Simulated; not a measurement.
# How the conductance of Fe/GaP/Pt changes with thickness, part 2 of 6

How fast does the current through Fe/GaP/Pt fall with each added layer? The lower electrode is Fe bcc(001) sqrt2 x sqrt2, the upper one Pt fcc(001) sqrt2 x sqrt2; the barrier is GaP zinc blende(001) (Ga and Ga faces). In the first transport cell, after relaxation, the nearest pair of electrode and barrier is Fe–Ga at 2.50 Å, at a slant, at the lower face and Pt–Ga at 2.49 Å, at a slant, at the upper one. All share a net of side 4.002 Å, which strains the lower electrode by +0.0 %, the upper one by +0.8 % and the barrier by +2.7 %, against typed lattice constants near PBE's. The first steps treat the bulk electrodes alone.

PBE DFT, plane waves, PAW files (the session's first sound run).

So far: Starting point; The strained electrode, electrode Fe bcc(001) sqrt2 x sqrt2, k-mesh 8×8×11; Layer spacing of the electrode, electrode Pt fcc(001) sqrt2 x sqrt2, k-mesh 8×8×8.

## Step 4: Relaxation

System of this step: Fe/GaP/Pt. The cell holds 23 atoms: 8 Fe, 4 Ga, 3 P and 8 Pt. Cell: a = 4.002 Å, b = 4.002 Å, c = 38.661 Å, α = 90.0°, β = 90.0°, γ = 90.0°. Vacuum lies along c.

Tunnelling depends exponentially on distance, so the interfaces are relaxed first. A short slab in vacuum serves: only the barrier and the layers next to it are taken over, and later cells can add or drop layers in the barrier's middle. The dipole correction removes the field that unlike faces would set up across the vacuum.

File input.yaml:

```yaml
crystal:
  lattice:
    - [4.002, 0.0, 0.0]
    - [0.0, 4.002, 0.0]
    - [0.0, 0.0, 38.6607116735]
  atoms:
    - { symbol: Fe, position: [0.5, 0.0, 0.2069284204], spin: 2.4 }
    - { symbol: Fe, position: [0.0, 0.5, 0.2069284204], spin: 2.4 }
    - { symbol: Fe, position: [0.0, 0.0, 0.2435303212], spin: 2.4 }
    - { symbol: Fe, position: [0.5, 0.5, 0.2435303212], spin: 2.4 }
    - { symbol: Fe, position: [0.5, 0.0, 0.2801322219], spin: 2.4 }
    - { symbol: Fe, position: [0.0, 0.5, 0.2801322219], spin: 2.4 }
    - { symbol: Fe, position: [0.0, 0.0, 0.3167341227], spin: 2.4 }
    - { symbol: Fe, position: [0.5, 0.5, 0.3167341227], spin: 2.4 }
    - { symbol: Ga, position: [0.25, 0.75, 0.3728467635] }
    - { symbol: P, position: [0.75, 0.75, 0.4077997034] }
    - { symbol: Ga, position: [0.75, 0.25, 0.4427526433] }
    - { symbol: P, position: [0.25, 0.25, 0.4777055832] }
    - { symbol: Ga, position: [0.25, 0.75, 0.5126585231] }
    - { symbol: P, position: [0.75, 0.75, 0.547611463] }
    - { symbol: Ga, position: [0.75, 0.25, 0.5825644029] }
    - { symbol: Pt, position: [0.0, 0.0, 0.6399083359] }
    - { symbol: Pt, position: [0.5, 0.5, 0.6399083359] }
    - { symbol: Pt, position: [0.5, 0.0, 0.6909627505] }
    - { symbol: Pt, position: [0.0, 0.5, 0.6909627505] }
    - { symbol: Pt, position: [0.0, 0.0, 0.742017165] }
    - { symbol: Pt, position: [0.5, 0.5, 0.742017165] }
    - { symbol: Pt, position: [0.5, 0.0, 0.7930715796] }
    - { symbol: Pt, position: [0.0, 0.5, 0.7930715796] }
magnetization:
  spin_polarized: true
kpoints:
  mp_grid: { grid: [6, 6, 1] }
scf:
  occupations: { method: fermi_dirac, width: 0.1 }
  max_iter: 150
hamiltonian:
  xc: pbe
efield:
  axis: 3
  dipole_correction: true
relax:
  f_tol: 0.04
  max_steps: 60
output:
  forces: true
```

Started as:

```bash
dft run input.yaml --threads 8 --pin off --max-ram 40960MiB --backend cuda --events-out ev --progress --plain --runs-dir out --max-vram 78GiB
```

Numbers of over 12 decimals in the logs are rounded to 6 here.

Log:

```text
[...]
Crystal: 23 atoms, lattice volume = 619.190 Å³
Basis set: ecut = 420 eV, 12057 PW (Γ), exchange–correlation on 54×54×540 points (8 copies of the dense FFT grid, shifted against one another)
Bands: 215, of which v1, the nominal top of the filled ones, is band 170 counted from 1 (169 counted from 0)
Symmetry: 2 space group operations
k-points: 20 of 36
[...]
Starting moments: Σ|m| = 19.2 μB on 8 of 23 sites
[...]
SCF iter   1: F=—  HF=-153424.202293 eV  |F-HF|=—  |Δ(HF+E_count)|=         —  Δρ=4.48e-2 (↑4.46e-2 ↓4.48e-2)  dr2=1.97e3  dr2_m=8.15e-1  M=18.134 μB ∫|m|=18.589 μB  β_m=1.00  ethr=3.10e-3  p=0.000 e·Å  D=6.58e-8 V/Å  ΔV_dip=-0.00 eV  dr2_dipole=2.01e3  V_vac-E_F(+/−)=5.38/5.38 eV  ⟨swp⟩=7.3  Hψ=36556  notcnv=0  defer=272
[...]
efield: sawtooth ramp at fractional position 0.9500 (placed from the atoms, in the widest stretch of the axis that holds none; the zero of the levels goes with the place), width 0.1000; the density the first Hamiltonian is built on has a dipole p = 0.000 e·Å; the dipole correction subtracts the counter field D = 6.58e-8 V/Å, which shifts the + side's vacuum level by -0.00 eV against the − side's; the planar-averaged density in the ramp window peaks in size at 5.6e-6 e/Å³
[...]
spin=Collinear: LDOS preconditioning applied to the charge; magnetization (m = ρ↑ − ρ↓) channel mixes plain (no charge-response kernel on spin).
SCF iter   2: F=—  HF=-153416.718154 eV  |F-HF|=—  |Δ(HF+E_count)|=    7.48e0  Δρ=3.27e-2 (↑3.27e-2 ↓2.47e-2)  dr2=5.94e2  dr2_m=2.91e-1  M=18.735 μB ∫|m|=19.637 μB  β_m=0.39  ethr=3.10e-3  p=-0.025 e·Å  D=-7.16e-3 V/Å  ΔV_dip=0.28 eV  dr2_dipole=5.96e2  V_vac-E_F(+/−)=5.34/5.06 eV  ⟨swp⟩=2.4  Hψ=15758  notcnv=0  defer=549
density mixer auto → msr1: a metal under ldos (density of states about μ 1.80 of a free-electron gas's, 174 screened modes)
[...]
SCF 1 converged in 14 iterations: F = -153422.809400 eV  dr2 = 1.54e-5
[...]
relax step   1: F+E_penalty+E_count = -153422.80940025 eV  Δ(F+E_penalty+E_count) = +0.000e0 eV  max|allowed force component| = 1.412e0 eV/Å  Δτ_max = 0.0000 Å  (14 SCF iters, dr2 threshold 4.00e-5 eV, accepted)
[...]
SCF 2 converged in 9 iterations: F = -153422.977150 eV  dr2 = 3.18e-5
[...]
SCF 3 converged in 9 iterations: F = -153423.036210 eV  dr2 = 9.27e-6
[...]
SCF 4 converged in 10 iterations: F = -153423.071650 eV  dr2 = 7.34e-7
[...]
SCF 5 converged in 10 iterations: F = -153423.008826 eV  dr2 = 1.09e-6
[...]
SCF 6 converged in 13 iterations: F = -153423.077581 eV  dr2 = 6.51e-8
[...]
SCF 7 converged in 10 iterations: F = -153423.080507 eV  dr2 = 9.97e-7
[...]
SCF 8 converged in 4 iterations: F = -153423.080508 eV  dr2 = 4.30e-8
[...]
SCF converged after 4 iterations
[...]
Free energy (F): -153423.080508 eV
[...]
Internal energy: -153422.303951 eV  (E = F + TS)
E sigma→0 (E₀):  -153422.692229 eV
Entropy (-TS):   -0.776558 eV (-33.763 meV/atom)
Fermi energy:    7.040906 eV
Dipole field:    D = -0.043219 V/Å  (p = -0.147891 e·Å, saw-weighted, corrected)
Work function:   Φ+ = 5.6219 eV   Φ− = 3.9509 eV
Levels:          The Fermi level and band energies are counted from a zero that moves with the ramp; work functions are not
[...]
--- Forces (eV/Å), atoms counted from 1 ---
  atom   1  Fe     0.00009764    -0.00356546    -0.00562851
  atom   2  Fe    -0.00009764     0.00356546    -0.00562851
  atom   3  Fe     0.00449663     0.00831899     0.00407945
  atom   4  Fe    -0.00449663    -0.00831899     0.00407945
  atom   5  Fe     0.00347969     0.00227764    -0.00460975
  atom   6  Fe    -0.00347969    -0.00227764    -0.00460975
  atom   7  Fe    -0.01126600     0.00990893     0.00465511
  atom   8  Fe     0.01126600    -0.00990893     0.00465511
  atom   9  Ga     0.00000000     0.00000000     0.00540037
  atom  10  P      0.00000000     0.00000000    -0.00068618
  atom  11  Ga     0.00000000     0.00000000    -0.00344157
  atom  12  P      0.00000000     0.00000000     0.01036939
  atom  13  Ga     0.00000000     0.00000000    -0.00699382
  atom  14  P      0.00000000     0.00000000     0.01072321
  atom  15  Ga     0.00000000     0.00000000    -0.00509157
  atom  16  Pt     0.00634422     0.00214081     0.00008699
  atom  17  Pt    -0.00634422    -0.00214081     0.00008699
  atom  18  Pt     0.00119463     0.00109425    -0.00200702
  atom  19  Pt    -0.00119463    -0.00109425    -0.00200702
  atom  20  Pt    -0.00058302    -0.00121408    -0.00095225
  atom  21  Pt     0.00058302     0.00121408    -0.00095225
  atom  22  Pt    -0.00024069     0.00009426    -0.00077764
  atom  23  Pt     0.00024069    -0.00009426    -0.00077764
  max |Σ_I F_I| component: 2.74e-5 eV/Å
--- Relaxed structure (8 steps of the walk, 7 accepted, 0 SCFs on fresh bases) ---
  F+E_penalty+E_count = -153423.08050817 eV   max|allowed force component| = 1.127e-2 eV/Å
  atoms:
    - { symbol: Fe, position: [0.502667, -0.00678426, 0.208467] }
    - { symbol: Fe, position: [-0.00266668, 0.506784, 0.208467] }
    - { symbol: Fe, position: [0.00249887, 0.00381169, 0.244668] }
    - { symbol: Fe, position: [0.497501, 0.496188, 0.244668] }
    - { symbol: Fe, position: [0.507237, -0.00682083, 0.282505] }
    - { symbol: Fe, position: [-0.0072365, 0.506821, 0.282505] }
    - { symbol: Fe, position: [0.030563, 0.023874, 0.320070] }
    - { symbol: Fe, position: [0.469437, 0.476126, 0.320070] }
    - { symbol: Ga, position: [0.25, 0.750000, 0.373587] }
    - { symbol: P, position: [0.750000, 0.750000, 0.409053] }
    - { symbol: Ga, position: [0.750000, 0.25, 0.444239] }
    - { symbol: P, position: [0.25, 0.25, 0.478807] }
    - { symbol: Ga, position: [0.25, 0.750000, 0.513637] }
    - { symbol: P, position: [0.750000, 0.750000, 0.548666] }
    - { symbol: Ga, position: [0.750000, 0.25, 0.584869] }
    - { symbol: Pt, position: [0.00823455, -0.00199649, 0.637216] }
    - { symbol: Pt, position: [0.491765, 0.501996, 0.637216] }
    - { symbol: Pt, position: [0.501248, -0.00144112, 0.688429] }
    - { symbol: Pt, position: [-0.00124751, 0.501441, 0.688429] }
    - { symbol: Pt, position: [0.000504097, -0.000471989, 0.739052] }
    - { symbol: Pt, position: [0.499496, 0.500472, 0.739052] }
    - { symbol: Pt, position: [0.500443, 0.00105676, 0.788418] }
    - { symbol: Pt, position: [-0.000443254, 0.498943, 0.788418] }
```

Elapsed: 45 s, on 1 × NVIDIA GB200 with 8 threads of Arm Neoverse V2, shared host; peak memory 1.5 GiB; 4 min of CPU time.

Step by step:

| step | energy less that of the first step (eV) | largest force component (eV/Å) |
| --- | --- | --- |
| 1 | 0.0000 | 1.4119 |
| 2 | -0.1677 | 0.4723 |
| 3 | -0.2268 | 0.2426 |
| 4 | -0.2622 | 0.1028 |
| 5 | -0.1994 | 0.6627 |
| 6 | -0.2682 | 0.1047 |
| 7 | -0.2711 | 0.0112 |
| 8 | -0.2711 | 0.0113 |

Relaxation step 5 was tried and not accepted.

Forces are held to the 2 operations that the run works with; a distortion that breaks them can't arise in this run.

The atoms that moved most (Å):

| atom | dx | dy | dz | length |
| --- | --- | --- | --- | --- |
| Fe8 | -0.122 | -0.096 | 0.129 | 0.202 |
| Fe7 | 0.122 | 0.096 | 0.129 | 0.202 |
| Pt22 | 0.002 | 0.004 | -0.180 | 0.180 |
| Pt23 | -0.002 | -0.004 | -0.180 | 0.180 |
| Pt21 | -0.002 | 0.002 | -0.115 | 0.115 |
| Pt20 | 0.002 | -0.002 | -0.115 | 0.115 |
| Pt17 | -0.033 | 0.008 | -0.104 | 0.109 |
| Pt16 | 0.033 | -0.008 | -0.104 | 0.109 |

This step gave:

```yaml
free_energy: -153423.0805 eV
fermi_energy: 7.041 eV
total_moment: 20.93 μB
absolute_moment: 22.01 μB
work_function_upper_face: 5.622 eV
work_function_lower_face: 3.951 eV
dipole_moment: -0.1479 e·Å
dipole_field: -0.04322 V/Å
```

The largest force component on a free atom ends at 0.011 eV/Å. The work functions of the outer faces are 3.95 and 5.62 eV.

(Continued in part 3 of 6.)

[Logs are printed without paths, hosts, clocks, repeated set-up lines and the standing remarks that a program may print on its own settings, such as how far it seeks lower states.]

[Hosts, paths, dates, database ids (printed as entryN), source tags and the programs' standing remarks are cut or masked in the printed files.]
